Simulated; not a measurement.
# Simulated STM of Fe monolayer on Co(0001), started ferromagnetic, part 2 of 3

Aim: Tersoff-Hamann images and vacuum spectra of Fe monolayer on Co(0001), started ferromagnetic.

Plane-wave DFT, PBE, built-in PAW (the session's first sound run).

So far, work function, upper face (eV): step 2 (relaxing the slab) 4.89.

**3. Images and spectra**

This step: plane-wave DFT, PBE, built-in PAW; Tersoff-Hamann images.

In the Tersoff-Hamann model the current follows the density of the states between the Fermi level and the bias, at the tip's place. That density is a faint tail, so the mesh is dense, empty bands are added and converged tightly, and narrow windows give the spectrum.

input.yaml

```yaml
crystal:
  lattice:
    - [5.02, 0.0, 0.0]
    - [1.255, 2.1737237635, 0.0]
    - [0.0, 0.0, 25.14244]
  atoms:
    - { symbol: Co, position: [0.0, 0.0, 0.3380737908], spin: 1.7 }
    - { symbol: Co, position: [0.5, 0.0, 0.3380737908], spin: 1.7 }
    - { symbol: Co, position: [0.33333333, 0.66666667, 0.4190368954], spin: 1.7 }
    - { symbol: Co, position: [0.83333333, 0.66666667, 0.4190368954], spin: 1.7 }
    - { symbol: Co, position: [-0.0005222922, 0.0009795734, 0.4996175656], spin: 1.7 }
    - { symbol: Co, position: [0.4994777078, 0.0009795734, 0.4996175656], spin: 1.7 }
    - { symbol: Co, position: [0.3328281225, 0.6674904989, 0.5785827537], spin: 1.7 }
    - { symbol: Co, position: [0.8328281225, 0.6674904989, 0.5785827537], spin: 1.7 }
    - { symbol: Fe, position: [-0.0004070271, 0.0008394855, 0.6618137941], spin: 3.0 }
    - { symbol: Fe, position: [0.4995929729, 0.0008394855, 0.6618137941], spin: 3.0 }
magnetization:
  spin_polarized: true
kpoints:
  mp_grid: { grid: [18, 30, 1] }
hamiltonian:
  xc: pbe
scf:
  occupations: { method: fermi_dirac, width: 0.05 }
  convergence: { dr2_threshold: 1.0e-09 }
  n_extra_bands: 22
efield:
  axis: 3
  dipole_correction: true
  ramp_position: 0.97
  ramp_width: 0.06
output:
  band_densities:
    - { e_range: [-0.3, 0] }
    - { e_range: [-1.0, 0] }
    - { e_range: [-2.0, 0] }
    - { e_range: [0, 0.3] }
    - { e_range: [0, 1.0] }
    - { e_range: [0, 2.0] }
    - { e_range: [-2.0, -1.8] }
    - { e_range: [-1.8, -1.6] }
    - { e_range: [-1.6, -1.4] }
    - { e_range: [-1.4, -1.2] }
    - { e_range: [-1.2, -1.0] }
    - { e_range: [-1.0, -0.8] }
    - { e_range: [-0.8, -0.6] }
    - { e_range: [-0.6, -0.4] }
    - { e_range: [-0.4, -0.2] }
    - { e_range: [-0.2, 0.0] }
    - { e_range: [0.0, 0.2] }
    - { e_range: [0.2, 0.4] }
    - { e_range: [0.4, 0.6] }
    - { e_range: [0.6, 0.8] }
    - { e_range: [0.8, 1.0] }
    - { e_range: [1.0, 1.2] }
    - { e_range: [1.2, 1.4] }
    - { e_range: [1.4, 1.6] }
    - { e_range: [1.6, 1.8] }
    - { e_range: [1.8, 2.0] }
  band_residual_tolerance: 0.0001
  dos: { projected: true, e_range: [-5, 4] }
  write_potential: true
  write_density: true
  volumetric_format: npy
```

The run is started by

```console
$ dft run input.yaml --threads 4 --pin off --max-ram 12288MiB --backend cpu --events-out ev --progress --plain --runs-dir out
```

Numbers of over 12 decimals in the logs are rounded to 6 here.

Output:

```text
Warning: the band count 106 (scf.n_extra_bands) hosts the net moment |M| = 19.6000 μB (N_el = 168) but caps the reachable moment at 2·n_bands − N_el = 44.0000 μB, below the 113 bands that the automatic rule leaves for it — a moment growing past the seed, or the majority channel's smearing tail, pins there with fewer empty majority states than that count leaves; raise or omit scf.n_extra_bands unless the cap is intended
[...]
Crystal: 10 atoms, lattice volume = 274.357 Å³
Basis set: ecut = 420 eV, 5391 PW (Γ)
Bands: 106, of which v1, the nominal top of the filled ones, is band 84 counted from 1 (83 counted from 0)
Symmetry: 2 space group operations
k-points: 272 of 540 (time reversal used)
[...]
Starting moments: Σ|m| = 19.6 μB on 10 of 10 sites
[...]
SCF iter   1: F=—  HF=-49962.630048 eV  |F-HF|=—  |Δ(HF+E_count)|=         —  Δρ=5.76e-2 (↑1.99e-2 ↓5.76e-2)  dr2=1.57e1  dr2_m=2.61e0  M=19.435 μB ∫|m|=19.924 μB  β_m=1.00  ethr=3.10e-3  p=-0.000 e·Å  D=-1.32e-6 V/Å  ΔV_dip=0.00 eV  dr2_dipole=1.67e-1  V_vac-E_F(+/−)=7.48/7.48 eV  ⟨swp⟩=8.8  Hψ=275970  notcnv=0  defer=365
[...]
SCF iter  29: F=-49966.874631 eV  HF=-49966.874631 eV  |F-HF|=9.31e-10  |Δ(HF+E_count)|=  1.60e-10  Δρ=1.67e-7 (↑7.54e-8 ↓1.67e-7)  dr2=5.53e-10  dr2_m=2.43e-11  M=18.598 μB ∫|m|=20.142 μB  ethr=1.00e-12  p=0.007 e·Å  D=4.64e-3 V/Å  ΔV_dip=-0.12 eV  dr2_dipole=2.48e-10  V_vac-E_F(+/−)=4.87/4.99 eV  ⟨swp⟩=15.3  Hψ=272924  notcnv=0
SCF 1 converged in 29 iterations: F = -49966.874631 eV  dr2 = 5.53e-10
[...]
solved again in the potential of the output density, not every published eigenvalue holds within its bar: in spin ↑, 4627 eigenvalues moved, the lowest at band 3; the one that moved furthest (k=176, band 7), published at -91.399 eV, moved by -0.00024 eV, against a bar of 0.00014 eV; in spin ↓, 6065 eigenvalues moved, the lowest at band 4; the one that moved furthest (k=176, band 7), published at -89.202 eV, moved by  [...]
WARN: The input density's exchange-correlation potential varies sharply where the density is thin. Do not read a vacuum level from v_tot or v_xc, or from such a field of the output density. On a cell that repeats whose density bears no net charge and no dipole along the vacuum's axis use v_es (v_loc + v_h of the components); under efield.dipole_correction with no amplitude use v_es + v_field, which holds any external [...]
NSCF: frozen V_eff on 173 k-points
efield: sawtooth ramp at fractional position 0.9700 (kept from the solve that this one continues, or follows in the run), width 0.0600; the density the first Hamiltonian is built on has a dipole p = 0.007 e·Å; the dipole correction subtracts the counter field D = 4.64e-3 V/Å, which shifts the + side's vacuum level by -0.12 eV against the − side's; the planar-averaged density in the ramp window peaks in size at 1.1e-5 e/Å³
SCF converged after 29 iterations
Magnetization: 18.5984 μB (93.2992 up, 74.7008 down)
Absolute magnetization: 20.1469 μB (∫|ρ↑−ρ↓|, with the PAW one-centre terms)
[...]
Per-site moments (μB) at R_I (Å): [(1.823131, 1.030734), (1.823131, 1.030734), (1.740291, 1.026994), (1.740291, 1.026994), (1.686534, 1.013842), (1.686534, 1.013842), (1.733725, 1.013842), (1.733725, 1.013842), (2.606774, 1.035375), (2.606774, 1.035375)]
Free energy (F): -49966.874631 eV
[...]
Internal energy: -49966.788050 eV  (E = F + TS)
E sigma→0 (E₀):  -49966.831340 eV
Entropy (-TS):   -0.086581 eV (-8.658 meV/atom)
Fermi energy:    4.609695 eV
Dipole field:    D = 0.004626 V/Å  (p = 0.007014 e·Å, saw-weighted, corrected)
Work function:   Φ+ = 4.8691 eV   Φ− = 4.9854 eV
[...]
--- Band table (eV; the first three rows and the last of 544) ---
  k-point 0 ↑: bands = [... 80 lower, 3.4760, 3.4769, 3.5667, 3.6346, 3.6371, 3.7188, 3.7763, 3.7774, ... 18 higher]
  k-point 1 ↑: bands = [... 80 lower, 3.4324, 3.4747, 3.5313, 3.5454, 3.6358, 3.6436, 3.6793, 3.7789, ... 18 higher]
  k-point 2 ↑: bands = [... 80 lower, 3.3365, 3.3437, 3.4667, 3.4684, 3.5451, 3.6387, 3.7104, 3.7247, ... 18 higher]
  k-point 271 ↓: bands = [... 80 lower, 5.4884, 5.4884, 5.7333, 5.7333, 5.8158, 5.8158, 5.9762, 5.9762, ... 18 higher]
--- Band densities, each state counted as filled ---
  window                                       electrons  max residual (eV)  cut levels
  e_range: [-0.3, 0]                 0.612963 + 2.703704             3.5e-6           0
  e_range: [-1, 0]                  8.400000 + 11.887037             3.7e-6           0
  e_range: [-2, 0]                 20.561111 + 19.931481             4.5e-6           0
  e_range: [0, 0.3]                  0.453704 + 2.831481             9.8e-6           0
  e_range: [0, 1]                   1.585185 + 10.105556             4.6e-5           0
  e_range: [0, 2]                   3.140741 + 19.090741             4.9e-5           0
  e_range: [-2, -1.8]                2.455556 + 1.177778             2.8e-6           0
  e_range: [-1.8, -1.6]              2.146296 + 1.303704             2.7e-6           0
  e_range: [-1.6, -1.4]              2.462963 + 1.185185             2.8e-6           0
  e_range: [-1.4, -1.2]              2.392593 + 2.133333             2.8e-6           0
  e_range: [-1.2, -1]                2.703704 + 2.244444             2.8e-6           0
  e_range: [-1, -0.8]                3.825926 + 2.698148             2.8e-6           0
  e_range: [-0.8, -0.6]              2.814815 + 2.466667             3.5e-6           0
  e_range: [-0.6, -0.4]              0.853704 + 2.590741             2.8e-6           0
  e_range: [-0.4, -0.2]              0.485185 + 2.748148             3.2e-6           0
  e_range: [-0.2, 0]                 0.420370 + 1.383333             3.5e-6           0
  e_range: [0, 0.2]                  0.312963 + 1.835185             9.3e-6           0
  e_range: [0.2, 0.4]                0.292593 + 1.912963             9.8e-6           0
  e_range: [0.4, 0.6]                0.351852 + 1.648148             4.6e-5           0
  e_range: [0.6, 0.8]                0.285185 + 2.296296             3.0e-5           0
  e_range: [0.8, 1]                  0.342593 + 2.412963             4.5e-5           0
  e_range: [1, 1.2]                  0.364815 + 3.083333             4.9e-5           0
  e_range: [1.2, 1.4]                0.259259 + 2.142593             4.4e-5           0
  e_range: [1.4, 1.6]                0.355556 + 1.162963             4.1e-5           0
  e_range: [1.6, 1.8]                0.312963 + 1.759259             3.9e-5           0
  e_range: [1.8, 2]                  0.262963 + 0.837037             4.5e-5           0
```

The job ended after 41 min (4 threads of Arm Neoverse V1, shared host; peak memory 9.1 GiB; 2.7 h of CPU time).

Numbers from this step:

```
energy at zero smearing        : -49966.8313 eV
total moment                   : 18.60 μB
work function, upper face      : 4.869 eV
work function, lower face      : 4.985 eV
dipole along the normal        : 0.007014 e·Å
decay constant at -0.3 V       : 1.137 Å⁻¹
decay constant at -1 V         : 1.185 Å⁻¹
decay constant at -2 V         : 1.227 Å⁻¹
decay constant at +0.3 V       : 1.092 Å⁻¹
decay constant at +1 V         : 1.104 Å⁻¹
decay constant at +2 V         : 1.070 Å⁻¹
step between the vacuum levels : -0.1163 eV
```

Tip height over the top atom over a1 and a2. Constant current at the density 1.665e-04 e/Å^3, sample bias -1 V.

Ten even steps from '0' (3.492 Å) to '9' (3.504 Å):
```
003589751003589751
003589853003589853
213589964213589964
423589985423589985
545589997545589997
655689998655689998
766789999766789999
887889999887889999
998999999998999999
899998888899998888
799998767799998767
689998655689998655
568998554568998554
457997533457997533
246898531246898531
025898520025898520
015798530015798530
003688640003688640
```
Columns: a1 from 0 to 0.944; rows upwards: a2 from 0 to 0.944.

Density over a1 and a2. Constant height 3.5 Å over the top atom, sample bias -2 V, tip polarisation 0.4 along the up spin.

Ten even steps from '0' (2.17 × 1e-4 e/Å³) to '9' (2.18 × 1e-4 e/Å³):
```
999643489999643489
999642469999642469
999641258999641258
898641146898641146
788640025788640025
677641014677641014
466542003466542003
455543113455543113
444444323444444323
444444444444444444
544444555544444555
654445667654445667
764445688764445688
975445789975445789
986445799986445799
997445799997445799
998544699998544699
998644689998644689
```
Columns: a1 from 0 to 0.944; rows upwards: a2 from 0 to 0.944.

Local density of states 4 A over the top atom against energy, zero at the Fermi level; values in e/(Å³ eV):

```csv
energy (eV),mean over the cell,over the first top atom,over the second top atom,over Fe (atom 9),over Co (atom 7)
-1.90,1.3e-5,1.3e-5,1.3e-5,1.3e-5,1.3e-5
-1.70,2.4e-5,2.4e-5,2.4e-5,2.4e-5,2.4e-5
-1.50,1.5e-5,1.5e-5,1.5e-5,1.5e-5,1.5e-5
-1.30,2.0e-5,2.0e-5,2.0e-5,2.0e-5,2.0e-5
-1.10,2.0e-5,2.0e-5,2.0e-5,2.0e-5,2.0e-5
-0.90,2.1e-5,2.1e-5,2.1e-5,2.1e-5,2.1e-5
-0.70,2.5e-5,2.5e-5,2.5e-5,2.5e-5,2.5e-5
-0.50,2.9e-5,2.8e-5,2.8e-5,2.8e-5,2.9e-5
-0.30,4.1e-5,4.0e-5,4.0e-5,4.0e-5,4.2e-5
-0.10,1.4e-4,1.4e-4,1.4e-4,1.4e-4,1.4e-4
0.10,1.7e-4,1.7e-4,1.7e-4,1.7e-4,1.7e-4
0.30,8.2e-5,8.2e-5,8.2e-5,8.2e-5,8.2e-5
0.50,5.7e-5,5.7e-5,5.7e-5,5.7e-5,5.7e-5
0.70,6.3e-5,6.3e-5,6.3e-5,6.3e-5,6.3e-5
0.90,6.2e-5,6.2e-5,6.2e-5,6.2e-5,6.1e-5
1.10,6.6e-5,6.7e-5,6.7e-5,6.7e-5,6.6e-5
1.30,6.3e-5,6.5e-5,6.5e-5,6.5e-5,6.3e-5
1.50,7.4e-5,7.6e-5,7.6e-5,7.6e-5,7.3e-5
1.70,7.9e-5,8.1e-5,8.1e-5,8.1e-5,7.8e-5
1.90,1.2e-4,1.2e-4,1.2e-4,1.2e-4,1.1e-4
```

Table of spin polarisation of the vacuum states at 4 A by energy, zero at the Fermi level:

```csv
energy (eV),mean over the cell,over the first top atom,over the second top atom,over Fe (atom 9),over Co (atom 7)
-1.90,0.703,0.712,0.712,0.712,0.702
-1.70,0.626,0.637,0.637,0.637,0.620
-1.50,0.635,0.643,0.643,0.643,0.630
-1.30,0.394,0.413,0.413,0.413,0.386
-1.10,-0.0585,-0.0221,-0.0221,-0.0221,-0.0753
-0.90,-0.164,-0.123,-0.123,-0.123,-0.183
-0.70,-0.230,-0.198,-0.198,-0.198,-0.241
-0.50,-0.0852,-0.0494,-0.0494,-0.0494,-0.100
-0.30,-0.199,-0.171,-0.171,-0.171,-0.219
-0.10,-0.732,-0.729,-0.729,-0.729,-0.734
0.10,-0.685,-0.682,-0.682,-0.682,-0.687
0.30,-0.350,-0.344,-0.344,-0.344,-0.354
0.50,0.356,0.367,0.367,0.367,0.350
0.70,0.234,0.240,0.240,0.240,0.231
0.90,0.371,0.363,0.363,0.363,0.377
1.10,0.466,0.453,0.453,0.453,0.479
1.30,0.530,0.508,0.508,0.508,0.541
1.50,0.571,0.543,0.543,0.543,0.588
1.70,0.524,0.491,0.491,0.491,0.535
1.90,0.337,0.333,0.333,0.333,0.337
```

States from 0 to 2 eV. Planar mean of the window's density against height over the top atom:

```csv
height over the top atom (Å),planar mean of the window's density (e/Å³)
1.50,0.0259
1.75,0.0166
2.00,0.0103
2.25,0.00628
2.50,0.00381
2.75,0.00229
3.00,0.00137
3.25,8.2e-4
3.50,4.8e-4
3.75,2.8e-4
4.00,1.7e-4
4.25,9.7e-5
4.50,5.7e-5
4.75,3.3e-5
5.00,1.9e-5
5.25,1.1e-5
5.50,6.4e-6
5.75,3.7e-6
6.00,2.1e-6
6.25,1.2e-6
6.50,7.2e-7
6.75,4.2e-7
7.00,2.4e-7
```

Projected DOS per atom over height of the atomic layer and energy from the Fermi level. Layers: Co2 Co2 Co2 Co2 Fe2 from below.

Values in states/eV, 22 rows by 5 columns, each cell a mean:
```
0.11 0.14 0.14 0.15 0.19
0.15 0.18 0.17 0.18 0.26
0.18 0.19 0.17 0.19 0.35
0.22 0.22 0.21 0.22 0.55
0.27 0.25 0.26 0.25 0.64
0.32 0.31 0.37 0.75 2.09
0.88 1.14 1.28 1.28 1.42
1.61 1.71 1.47 1.05 0.93
1.35 1.04 0.92 0.92 0.93
1.18 0.81 0.86 1.00 1.23
1.27 1.14 1.08 1.19 2.09
2.51 2.61 3.14 2.85 2.17
3.01 2.56 2.42 2.41 2.23
2.33 1.71 1.45 1.60 1.80
2.09 1.63 1.80 1.92 2.11
2.80 2.37 2.13 2.22 2.19
2.08 1.90 2.03 1.90 1.47
1.12 1.42 1.41 1.42 0.98
1.35 1.50 1.58 1.46 1.24
0.77 1.15 1.06 1.13 0.71
0.76 1.21 1.02 1.11 0.69
0.41 0.78 0.85 0.75 0.36
```
Columns: height of the atomic layer (Å) from 8.5 to 16.6; rows upwards: energy from the Fermi level (eV) from -4.97 to 3.92.

Spin density in the ca plane at fractional y = 0.000, with atoms of Co and Fe within 0.2 Å of it.

Values in e/Å³, 7 rows by 16 columns, each cell a mean:
```
0.6 0.7 0.0 0.0 0.4 0.8 0.0 0.0 0.5 1.2 0.0 0.0 0.0 0.0 0.0 0.0
0.0 0.0 0.1 0.1 0.0 0.0 0.1 0.1 0.0 0.0 0.0 0.0 0.0 0.0 0.0 0.0
0.3 0.3 0.0 0.0 0.2 0.3 0.0 0.0 0.3 0.6 0.0 0.0 0.0 0.0 0.0 0.0
1.5 1.7 0.0 0.0 1.0 1.9 0.0 0.0 1.0 2.6 0.1 0.0 0.0 0.0 0.0 0.0
0.1 0.1 0.0 0.0 0.1 0.1 0.0 0.0 0.1 0.2 0.0 0.0 0.0 0.0 0.0 0.0
0.0 0.0 0.0 0.1 0.0 0.0 0.0 0.1 0.0 0.1 0.0 0.0 0.0 0.0 0.0 0.0
1.2 1.4 0.0 0.0 0.8 1.5 0.0 0.0 0.8 2.1 0.0 0.0 0.0 0.0 0.0 0.0
```
Columns run along c (16.0 Å, from fractional 0.30 to 0.94 of the cell), rows up along a (5.0 Å). Atoms in or near the plane, at fractional coordinates: Co at (0.34, 0.00), Co at (0.34, 0.50), Co at (0.50, 0.00), Co at (0.50, 0.50), Fe at (0.66, 0.00), Fe at (0.66, 0.50).

Band density in the ca plane at fractional y = 0.000, with atoms of Co and Fe within 0.2 Å of it.

Ten steps, logarithmic in the rise over the least value, from '0' (0.00 × 1e-1 Å⁻³) to '9' (7.59 × 1e-1 Å⁻³), each cell a mean:
```
25874100000147741000001489632100000000000000
23332111211123321111111256432100000000000000
11111112321011111122211123322100000000000000
11111112321011111122211123322100000000000000
23332111211123321111111256432100000000000000
25874100000147741000001489632100000000000000
36984100000158841000001499632100000000000000
24553111110135531111101377532100000000000000
12221112221112211122211234322100000000000000
11111012321001100123211123322100000000000000
12221112221112211122211234322100000000000000
24553111110135531111101377532100000000000000
36984100000158841000001499632100000000000000
```
Columns run along c (16.0 Å, from fractional 0.30 to 0.94 of the cell), rows up along a (5.0 Å). Atoms in or near the plane, at fractional coordinates: Co at (0.34, 0.00), Co at (0.34, 0.50), Co at (0.50, 0.00), Co at (0.50, 0.50), Fe at (0.66, 0.00), Fe at (0.66, 0.50).

Band density in the ca plane at fractional y = 0.000, with atoms of Co and Fe within 0.2 Å of it.

Ten steps, logarithmic in the rise over the least value, from '0' (0.0 Å⁻³) to '9' (4.3 Å⁻³), each cell a mean:
```
25874100000258852100011478621000000000000000
13442111211134431112111244321000000000000000
11111113321011111123311112211000000000000000
11111113321011111123311112211000000000000000
13442111211134431112111244321000000000000000
25874100000258852100011478621000000000000000
26994100000269962000001489631000000000000000
24653101111146641111111366421000000000000000
12221112221112211122211123211000000000000000
11111113331011111133311112211000000000000000
12221112221112211122211123211000000000000000
24653101111146641111111366421000000000000000
26994100000269962000001489631000000000000000
```
Columns run along c (16.0 Å, from fractional 0.30 to 0.94 of the cell), rows up along a (5.0 Å). Atoms in or near the plane, at fractional coordinates: Co at (0.34, 0.00), Co at (0.34, 0.50), Co at (0.50, 0.00), Co at (0.50, 0.50), Fe at (0.66, 0.00), Fe at (0.66, 0.50).

By hand: a state at energy E under a flat barrier decays with κ = 0.512 √(barrier in eV) Å⁻¹. For the window at +0.3 V the mean barrier is 4.87 − (+0.15) = 4.72 eV, so κ = 1.11 Å⁻¹ for states at the zone centre; the fit gives 1.09 Å⁻¹. It is smaller, as where the barrier has not reached its full height so near the surface.

Over the biases and setpoints the corrugation runs from 7.4e-4 to 0.012 Å.

[end of part 2 of 3]

[Logs are printed without paths, hosts, clocks, repeated set-up lines and the standing remarks that a program may print on its own settings, such as how far it seeks lower states.]

[Hosts, paths, dates, database ids (printed as entryN), source tags and the programs' standing remarks are cut or masked in the printed files.]
